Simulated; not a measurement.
# Y on Pt(100): change of the work function, part 2 of 4

How does Y on the hollow site change the work function of Pt(100) as the layer fills?

Plane-wave DFT, PBE, built-in PAW.

So far, work function, upper face (eV): step 2 (the clean slab) 5.66.

### 3. The covered slab, k-mesh 4×4×1, coverage 0.111 ML

System of this step: YPt36 (Y/Pt(100)). The cell holds 37 atoms: 36 Pt and 1 Y. Cell: a = 8.316 Å, b = 8.316 Å, c = 26.665 Å, α = 90.0°, β = 90.0°, γ = 90.0°. Vacuum lies along c.

The clean slab as it ended is repeated in the plane and the adsorbate is set on one face; the cell's size fixes the coverage, and the k-mesh shrinks with it to keep the sampling density about even. Adsorbate and upper layers relax, since the dipole depends on the height.

input.yaml reads:

```yaml
crystal:
  lattice:
    - [8.3155757469, 0.0, 0.0]
    - [0.0, 8.3155757469, 0.0]
    - [0.0, 0.0, 26.6648872586]
  atoms:
    - { symbol: Pt, position: [0.1666666667, 0.1666666667, 0.3375225221] }
    - { symbol: Pt, position: [0.0, 0.0, 0.4110274269] }
    - { symbol: Pt, position: [0.1666666667, 0.1666666667, 0.4862221292] }
    - { symbol: Pt, position: [0.0, 0.0, 0.5602309036] }
    - { symbol: Pt, position: [0.1666666667, 0.5, 0.3375225221] }
    - { symbol: Pt, position: [0.0, 0.3333333333, 0.4110274269] }
    - { symbol: Pt, position: [0.1666666667, 0.5, 0.4862221292] }
    - { symbol: Pt, position: [0.0, 0.3333333333, 0.5602309036] }
    - { symbol: Pt, position: [0.1666666667, 0.8333333333, 0.3375225221] }
    - { symbol: Pt, position: [0.0, 0.6666666667, 0.4110274269] }
    - { symbol: Pt, position: [0.1666666667, 0.8333333333, 0.4862221292] }
    - { symbol: Pt, position: [0.0, 0.6666666667, 0.5602309036] }
    - { symbol: Pt, position: [0.5, 0.1666666667, 0.3375225221] }
    - { symbol: Pt, position: [0.3333333333, 0.0, 0.4110274269] }
    - { symbol: Pt, position: [0.5, 0.1666666667, 0.4862221292] }
    - { symbol: Pt, position: [0.3333333333, 0.0, 0.5602309036] }
    - { symbol: Pt, position: [0.5, 0.5, 0.3375225221] }
    - { symbol: Pt, position: [0.3333333333, 0.3333333333, 0.4110274269] }
    - { symbol: Pt, position: [0.5, 0.5, 0.4862221292] }
    - { symbol: Pt, position: [0.3333333333, 0.3333333333, 0.5602309036] }
    - { symbol: Pt, position: [0.5, 0.8333333333, 0.3375225221] }
    - { symbol: Pt, position: [0.3333333333, 0.6666666667, 0.4110274269] }
    - { symbol: Pt, position: [0.5, 0.8333333333, 0.4862221292] }
    - { symbol: Pt, position: [0.3333333333, 0.6666666667, 0.5602309036] }
    - { symbol: Pt, position: [0.8333333333, 0.1666666667, 0.3375225221] }
    - { symbol: Pt, position: [0.6666666667, 0.0, 0.4110274269] }
    - { symbol: Pt, position: [0.8333333333, 0.1666666667, 0.4862221292] }
    - { symbol: Pt, position: [0.6666666667, 0.0, 0.5602309036] }
    - { symbol: Pt, position: [0.8333333333, 0.5, 0.3375225221] }
    - { symbol: Pt, position: [0.6666666667, 0.3333333333, 0.4110274269] }
    - { symbol: Pt, position: [0.8333333333, 0.5, 0.4862221292] }
    - { symbol: Pt, position: [0.6666666667, 0.3333333333, 0.5602309036] }
    - { symbol: Pt, position: [0.8333333333, 0.8333333333, 0.3375225221] }
    - { symbol: Pt, position: [0.6666666667, 0.6666666667, 0.4110274269] }
    - { symbol: Pt, position: [0.8333333333, 0.8333333333, 0.4862221292] }
    - { symbol: Pt, position: [0.6666666667, 0.6666666667, 0.5602309036] }
    - { symbol: "Y", position: [0.1666666667, 0.1666666667, 0.6624774779] }
kpoints:
  mp_grid: { grid: [4, 4, 1] }
hamiltonian:
  xc: pbe
scf:
  occupations: { method: fermi_dirac, width: 0.1 }
  convergence: { dr2_threshold: 1.0e-08 }
efield:
  axis: 3
  dipole_correction: true
  ramp_position: 0.97
  ramp_width: 0.06
relax:
  f_tol: 0.02
  max_steps: 60
  constraints:
    - { sites: [0, 1, 4, 5, 8, 9, 12, 13, 16, 17, 20, 21, 24, 25, 28, 29, 32, 33] }
output:
  write_potential: true
  write_density: true
  volumetric_format: npy
```

The run is started by

```bash
dft run input.yaml --threads 4 --pin off --max-ram 16384MiB --backend cpu --events-out ev --progress --plain --runs-dir out
```

Numbers of over 12 decimals in the logs are rounded to 6 here.

The program printed:

```text
[...]
Crystal: 37 atoms, lattice volume = 1843.845 Å³
Basis set: ecut = 420 eV, 36033 PW (Γ), exchange–correlation on 120×120×360 points (8 copies of the dense FFT grid, shifted against one another)
Bands: 396, of which v1, the nominal top of the filled ones, is band 330 counted from 1 (329 counted from 0)
Symmetry: 8 space group operations
[...]
k-points: 6 of 16
[...]
SCF iter   1: F=—  HF=-454663.561465 eV  |F-HF|=—  |Δ(HF+E_count)|=         —  Δρ=8.46e-3  dr2=1.35e1  ethr=1.77e-3  p=0.718 e·Å  D=7.05e-2 V/Å  ΔV_dip=-1.88 eV  dr2_dipole=2.83e0  V_vac-E_F(+/−)=3.26/5.14 eV  ⟨swp⟩=7.2  Hψ=9598  notcnv=0  defer=103
[...]
SCF iter  13: F=-454663.251962 eV  HF=-454663.251962 eV  |F-HF|=1.73e-8  |Δ(HF+E_count)|=   7.17e-8  Δρ=2.93e-7  dr2=3.09e-9  ethr=1.52e-12  p=0.977 e·Å  D=9.59e-2 V/Å  ΔV_dip=-2.56 eV  dr2_dipole=6.34e-11  V_vac-E_F(+/−)=3.10/5.66 eV  ⟨swp⟩=9.3  Hψ=15233  notcnv=0
SCF 1 converged in 13 iterations: F = -454663.251962 eV  dr2 = 3.09e-9
[...]
relax step   1: F+E_penalty+E_count = -454663.25196201 eV  Δ(F+E_penalty+E_count) = +0.000e0 eV  max|allowed force component| = 4.115e0 eV/Å  Δτ_max = 0.0000 Å  (13 SCF iters, accepted)
[...]
SCF iter  12: F=-454664.276889 eV  HF=-454664.276889 eV  |F-HF|=1.84e-8  |Δ(HF+E_count)|=   2.60e-8  Δρ=2.58e-7  dr2=2.44e-9  ethr=1.52e-12  p=1.043 e·Å  D=1.02e-1 V/Å  ΔV_dip=-2.73 eV  dr2_dipole=1.15e-10  V_vac-E_F(+/−)=2.93/5.66 eV  ⟨swp⟩=9.0  Hψ=14513  notcnv=0
SCF 2 converged in 12 iterations: F = -454664.276889 eV  dr2 = 2.44e-9
[...]
relax step   2: F+E_penalty+E_count = -454664.27688864 eV  Δ(F+E_penalty+E_count) = -1.025e0 eV  max|allowed force component| = 4.160e0 eV/Å  Δτ_max = 0.1950 Å  (12 SCF iters, accepted)
SCF iter   1: F=—  HF=-454665.232243 eV  |F-HF|=—  |Δ(HF+E_count)|=         —  Δρ=2.86e-3  dr2=6.01e-1  ethr=7.79e-4  p=1.043 e·Å  D=1.02e-1 V/Å  ΔV_dip=-2.73 eV  dr2_dipole=1.35e-1  V_vac-E_F(+/−)=2.94/5.67 eV  ⟨swp⟩=6.0  Hψ=5876  notcnv=0  defer=128
[...]
SCF iter  12: F=-454665.183225 eV  HF=-454665.183225 eV  |F-HF|=1.78e-8  |Δ(HF+E_count)|=   3.42e-8  Δρ=2.47e-7  dr2=2.54e-9  ethr=1.52e-12  p=1.063 e·Å  D=1.04e-1 V/Å  ΔV_dip=-2.78 eV  dr2_dipole=3.79e-10  V_vac-E_F(+/−)=2.88/5.66 eV  ⟨swp⟩=9.0  Hψ=14743  notcnv=0
SCF 3 converged in 12 iterations: F = -454665.183225 eV  dr2 = 2.54e-9
[...]
relax step   3: F+E_penalty+E_count = -454665.18322502 eV  Δ(F+E_penalty+E_count) = -9.063e-1 eV  max|allowed force component| = 3.460e0 eV/Å  Δτ_max = 0.1960 Å  (12 SCF iters, accepted)
[...]
relax step   4: F+E_penalty+E_count = -454665.78081914 eV  Δ(F+E_penalty+E_count) = -5.976e-1 eV  max|allowed force component| = 1.723e0 eV/Å  Δτ_max = 0.1961 Å  (12 SCF iters, accepted)
[...]
relax step   5: F+E_penalty+E_count = -454665.97183573 eV  Δ(F+E_penalty+E_count) = -1.910e-1 eV  max|allowed force component| = 5.069e-1 eV/Å  Δτ_max = 0.1736 Å  (12 SCF iters, accepted)
[...]
relax step   6: F+E_penalty+E_count = -454665.98834227 eV  Δ(F+E_penalty+E_count) = -1.651e-2 eV  max|allowed force component| = 5.893e-2 eV/Å  Δτ_max = 0.0394 Å  (11 SCF iters, accepted)
[...]
relax step   7: F+E_penalty+E_count = -454665.98914490 eV  Δ(F+E_penalty+E_count) = -8.026e-4 eV  max|allowed force component| = 2.024e-2 eV/Å  Δτ_max = 0.0083 Å  (9 SCF iters, accepted)
SCF iter   1: F=—  HF=-454665.990567 eV  |F-HF|=—  |Δ(HF+E_count)|=         —  Δρ=1.10e-4  dr2=3.26e-4  ethr=3.90e-7  p=0.892 e·Å  D=8.75e-2 V/Å  ΔV_dip=-2.33 eV  dr2_dipole=7.17e-6  V_vac-E_F(+/−)=3.33/5.67 eV  ⟨swp⟩=4.2  Hψ=4862  notcnv=0  defer=153
[...]
SCF iter   8: F=-454665.989217 eV  HF=-454665.989217 eV  |F-HF|=1.99e-8  |Δ(HF+E_count)|=   3.80e-8  Δρ=2.28e-7  dr2=2.04e-9  ethr=1.52e-12  p=0.892 e·Å  D=8.75e-2 V/Å  ΔV_dip=-2.33 eV  dr2_dipole=8.54e-14  V_vac-E_F(+/−)=3.33/5.67 eV  ⟨swp⟩=8.2  Hψ=14052  notcnv=0
SCF 8 converged in 8 iterations: F = -454665.989217 eV  dr2 = 2.04e-9
relax step   8: F+E_penalty+E_count = -454665.98921736 eV  Δ(F+E_penalty+E_count) = -7.247e-5 eV  max|allowed force component| = 4.422e-3 eV/Å  Δτ_max = 0.0034 Å  (8 SCF iters, accepted)
NSCF: frozen V_eff on 6 k-points
[...]
SCF converged after 8 iterations
Free energy (F): -454665.989217 eV
[...]
Internal energy: -454664.024778 eV  (E = F + TS)
E sigma→0 (E₀):  -454665.006998 eV
Entropy (-TS):   -1.964439 eV (-53.093 meV/atom)
Fermi energy:    3.906149 eV
Dipole field:    D = 0.087509 V/Å  (p = 0.891695 e·Å, saw-weighted, corrected)
Work function:   Φ+ = 3.3344 eV   Φ− = 5.6678 eV
[...]
--- Forces (eV/Å), atoms counted from 1 ---
  atom   1  Pt    -0.00000000     0.00000000    -0.05495728
  atom   2  Pt     0.06789787     0.06789787     0.21330007
  atom   3  Pt     0.00000000    -0.00000000     0.00182015
  atom   4  Pt    -0.00282968    -0.00282968    -0.00176267
  atom   5  Pt    -0.00000000     0.01361095    -0.07483637
  atom   6  Pt     0.06789787    -0.06789787     0.21330007
  atom   7  Pt    -0.00000000     0.00028069    -0.00056886
  atom   8  Pt    -0.00282968     0.00282968    -0.00176267
  atom   9  Pt    -0.00000000    -0.01361095    -0.07483637
  atom  10  Pt     0.01376221     0.00000000     0.07928110
  atom  11  Pt    -0.00000000    -0.00028069    -0.00056886
  atom  12  Pt     0.00006270     0.00000000     0.00016600
  atom  13  Pt     0.01361095     0.00000000    -0.07483637
  atom  14  Pt    -0.06789787     0.06789787     0.21330007
  atom  15  Pt     0.00028069     0.00000000    -0.00056886
  atom  16  Pt     0.00282968    -0.00282968    -0.00176267
  atom  17  Pt     0.02509579     0.02509579    -0.10699912
  atom  18  Pt    -0.06789787    -0.06789787     0.21330007
  atom  19  Pt    -0.00075651    -0.00075651     0.00060950
  atom  20  Pt     0.00282968     0.00282968    -0.00176267
  atom  21  Pt     0.02509579    -0.02509579    -0.10699912
  atom  22  Pt    -0.01376221     0.00000000     0.07928110
  atom  23  Pt    -0.00075651     0.00075651     0.00060950
  atom  24  Pt    -0.00006270     0.00000000     0.00016600
  atom  25  Pt    -0.01361095     0.00000000    -0.07483637
  atom  26  Pt     0.00000000     0.01376221     0.07928110
  atom  27  Pt    -0.00028069     0.00000000    -0.00056886
  atom  28  Pt     0.00000000     0.00006270     0.00016600
  atom  29  Pt    -0.02509579     0.02509579    -0.10699912
  atom  30  Pt     0.00000000    -0.01376221     0.07928110
  atom  31  Pt     0.00075651    -0.00075651     0.00060950
  atom  32  Pt     0.00000000    -0.00006270     0.00016600
  atom  33  Pt    -0.02509579    -0.02509579    -0.10699912
  atom  34  Pt    -0.00000000     0.00000000    -0.38815671
  atom  35  Pt     0.00075651     0.00075651     0.00060950
  atom  36  Pt     0.00000000     0.00000000     0.00012550
  atom  37  Y      0.00000000     0.00000000     0.00442174
  max |Σ_I F_I| component: 1.20e-5 eV/Å
--- Band table (eV; the first three rows and the last of 6) ---
  k-point 0: bands = [... 326 lower, 3.5566, 3.6946, 3.7125, 3.8167, 3.8167, 3.8369, 3.8850, 3.9114, ... 62 higher]
  k-point 1: bands = [... 326 lower, 3.8024, 3.8130, 3.8433, 3.8593, 3.8947, 3.8952, 3.9215, 3.9246, ... 62 higher]
  k-point 2: bands = [... 326 lower, 3.8277, 3.8531, 3.8761, 3.8828, 3.9079, 3.9088, 3.9992, 4.0373, ... 62 higher]
  k-point 5: bands = [... 326 lower, 3.9415, 3.9453, 4.0021, 4.0021, 4.0550, 4.0580, 4.3054, 4.4344, ... 62 higher]
--- Relaxed structure (8 steps of the walk, 8 accepted, 0 SCFs on fresh bases) ---
  F+E_penalty+E_count = -454665.98921736 eV   max|allowed force component| = 4.422e-3 eV/Å
  atoms:
    - { symbol: Pt, position: [0.166667, 0.166667, 0.337523] }
    - { symbol: Pt, position: [1.6666659794015238e-11, 1.6666659794015238e-11, 0.411027] }
    - { symbol: Pt, position: [0.166667, 0.166667, 0.488439] }
    - { symbol: Pt, position: [-0.00424198, -0.00424198, 0.564076] }
    - { symbol: Pt, position: [0.166667, 0.500000, 0.337523] }
    - { symbol: Pt, position: [1.6666659794015238e-11, 0.333333, 0.411027] }
    - { symbol: Pt, position: [0.166667, 0.498817, 0.486754] }
    - { symbol: Pt, position: [-0.00424198, 0.337575, 0.564076] }
    - { symbol: Pt, position: [0.166667, 0.833333, 0.337523] }
    - { symbol: Pt, position: [1.6666659794015238e-11, 0.666667, 0.411027] }
    - { symbol: Pt, position: [0.166667, 0.834517, 0.486754] }
    - { symbol: Pt, position: [-0.000809459, 0.666667, 0.560391] }
    - { symbol: Pt, position: [0.500000, 0.166667, 0.337523] }
    - { symbol: Pt, position: [0.333333, 1.6666659794015238e-11, 0.411027] }
    - { symbol: Pt, position: [0.498817, 0.166667, 0.486754] }
    - { symbol: Pt, position: [0.337575, -0.00424198, 0.564076] }
    - { symbol: Pt, position: [0.500000, 0.500000, 0.337523] }
    - { symbol: Pt, position: [0.333333, 0.333333, 0.411027] }
    - { symbol: Pt, position: [0.499941, 0.499941, 0.485846] }
    - { symbol: Pt, position: [0.337575, 0.337575, 0.564076] }
    - { symbol: Pt, position: [0.500000, 0.833333, 0.337523] }
    - { symbol: Pt, position: [0.333333, 0.666667, 0.411027] }
    - { symbol: Pt, position: [0.499941, 0.833392, 0.485846] }
    - { symbol: Pt, position: [0.334143, 0.666667, 0.560391] }
    - { symbol: Pt, position: [0.833333, 0.166667, 0.337523] }
    - { symbol: Pt, position: [0.666667, 1.6666659794015238e-11, 0.411027] }
    - { symbol: Pt, position: [0.834517, 0.166667, 0.486754] }
    - { symbol: Pt, position: [0.666667, -0.000809459, 0.560391] }
    - { symbol: Pt, position: [0.833333, 0.500000, 0.337523] }
    - { symbol: Pt, position: [0.666667, 0.333333, 0.411027] }
    - { symbol: Pt, position: [0.833392, 0.499941, 0.485846] }
    - { symbol: Pt, position: [0.666667, 0.334143, 0.560391] }
    - { symbol: Pt, position: [0.833333, 0.833333, 0.337523] }
    - { symbol: Pt, position: [0.666667, 0.666667, 0.411027] }
    - { symbol: Pt, position: [0.833392, 0.833392, 0.485846] }
    - { symbol: Pt, position: [0.666667, 0.666667, 0.560277] }
    - { symbol: Y, position: [0.166667, 0.166667, 0.632277] }
```

Elapsed: 27 min, on 4 threads of Arm Neoverse V1, shared host; peak memory 12 GiB.

Step by step:

| step | energy less that of the first step (eV) | largest force component (eV/Å) |
| --- | --- | --- |
| 1 | 0.0000 | 4.1150 |
| 2 | -1.0249 | 4.1603 |
| 3 | -1.9313 | 3.4599 |
| 4 | -2.5289 | 1.7228 |
| 5 | -2.7199 | 0.5069 |
| 6 | -2.7364 | 0.0589 |
| 7 | -2.7372 | 0.0202 |
| 8 | -2.7373 | 0.0044 |

Forces are held to the 8 operations that the run works with; a distortion that breaks them can't arise in this run.

The atoms that moved most (Å):

| atom | dx | dy | dz | length |
| --- | --- | --- | --- | --- |
| Y37 | 0.000 | 0.000 | -0.805 | 0.805 |
| Pt4 | -0.035 | -0.035 | 0.103 | 0.114 |
| Pt16 | 0.035 | -0.035 | 0.103 | 0.114 |
| Pt8 | -0.035 | 0.035 | 0.103 | 0.114 |
| Pt20 | 0.035 | 0.035 | 0.103 | 0.114 |
| Pt3 | 0.000 | 0.000 | 0.059 | 0.059 |
| Pt27 | 0.010 | 0.000 | 0.014 | 0.017 |
| Pt11 | 0.000 | 0.010 | 0.014 | 0.017 |

Final coordinates:

```xyz
37
Lattice="8.3156 0.0000 0.0000 0.0000 8.3156 0.0000 0.0000 0.0000 26.6649" Properties=species:S:1:pos:R:3
Pt    1.3859    1.3859    9.0000
Pt    0.0000    0.0000   10.9600
Pt    1.3859    1.3859   13.0242
Pt   -0.0353   -0.0353   15.0410
Pt    1.3859    4.1578    9.0000
Pt    0.0000    2.7719   10.9600
Pt    1.3859    4.1479   12.9792
Pt   -0.0353    2.8071   15.0410
Pt    1.3859    6.9296    9.0000
Pt    0.0000    5.5437   10.9600
Pt    1.3859    6.9395   12.9792
Pt   -0.0067    5.5437   14.9428
Pt    4.1578    1.3859    9.0000
Pt    2.7719    0.0000   10.9600
Pt    4.1479    1.3859   12.9792
Pt    2.8071   -0.0353   15.0410
Pt    4.1578    4.1578    9.0000
Pt    2.7719    2.7719   10.9600
Pt    4.1573    4.1573   12.9550
Pt    2.8071    2.8071   15.0410
Pt    4.1578    6.9296    9.0000
Pt    2.7719    5.5437   10.9600
Pt    4.1573    6.9301   12.9550
Pt    2.7786    5.5437   14.9428
Pt    6.9296    1.3859    9.0000
Pt    5.5437    0.0000   10.9600
Pt    6.9395    1.3859   12.9792
Pt    5.5437   -0.0067   14.9428
Pt    6.9296    4.1578    9.0000
Pt    5.5437    2.7719   10.9600
Pt    6.9301    4.1573   12.9550
Pt    5.5437    2.7786   14.9428
Pt    6.9296    6.9296    9.0000
Pt    5.5437    5.5437   10.9600
Pt    6.9301    6.9301   12.9550
Pt    5.5437    5.5437   14.9397
Y     1.3859    1.3859   16.8596
```

This step gave:

- energy at zero smearing: -454665.0070 eV
- work function, upper face: 3.334 eV
- work function, lower face: 5.668 eV
- dipole along the normal: 0.8917 e·Å
- step between the vacuum levels: -2.333 eV

Running mean over 1.96 Å of the planar mean; the ramp of the sawtooth is left out. Table of electron's electrostatic potential energy less the Fermi level by z:

| z (Å) | electron's electrostatic potential energy less the Fermi level (eV) |
| --- | --- |
| 3.5 | 5.67 |
| 4.0 | 5.67 |
| 4.5 | 5.67 |
| 5.0 | 5.67 |
| 5.5 | 5.66 |
| 6.0 | 5.63 |
| 6.5 | 5.50 |
| 7.0 | 4.96 |
| 7.5 | 2.59 |
| 8.0 | -3.02 |
| 8.5 | -8.76 |
| 9.0 | -11.3 |
| 9.5 | -11.8 |
| 10.0 | -12.0 |
| 10.5 | -12.1 |
| 11.0 | -12.1 |
| 11.5 | -11.8 |
| 12.0 | -11.6 |
| 12.5 | -11.8 |
| 13.0 | -12.0 |
| 13.5 | -11.7 |
| 14.0 | -11.4 |
| 14.5 | -11.4 |
| 15.0 | -11.3 |
| 15.5 | -9.18 |
| 16.0 | -4.23 |
| 16.5 | 0.422 |
| 17.0 | 2.13 |
| 17.5 | 2.49 |
| 18.0 | 2.85 |
| 18.5 | 3.17 |
| 19.0 | 3.29 |
| 19.5 | 3.32 |
| 20.0 | 3.33 |
| 20.5 | 3.33 |
| 21.0 | 3.33 |
| 21.5 | 3.33 |
| 22.0 | 3.33 |
| 22.5 | 3.33 |
| 23.0 | 3.33 |
| 23.5 | 3.33 |

The relaxation took 8 steps and lowered the energy by 2.7 eV; the largest force on the free atoms ends at 0.0044 eV/Å.

The covered face has 3.33 eV, -2.32 eV against the clean one; the bare back face has moved by +0.02 eV, a measure of how thin the slab is.

(Continued in part 3 of 4.)

[Logs are printed without paths, hosts, clocks, repeated set-up lines and the standing remarks that a program may print on its own settings, such as how far it seeks lower states.]

[Hosts, paths, dates, database ids (printed as entryN), source tags and the programs' standing remarks are cut or masked in the printed files.]

[Maps of the electrostatic potential energy from the program leave out the sawtooth potential of an applied field or a dipole correction, so their vacuum need not be flat; planar profiles and work functions include it.]
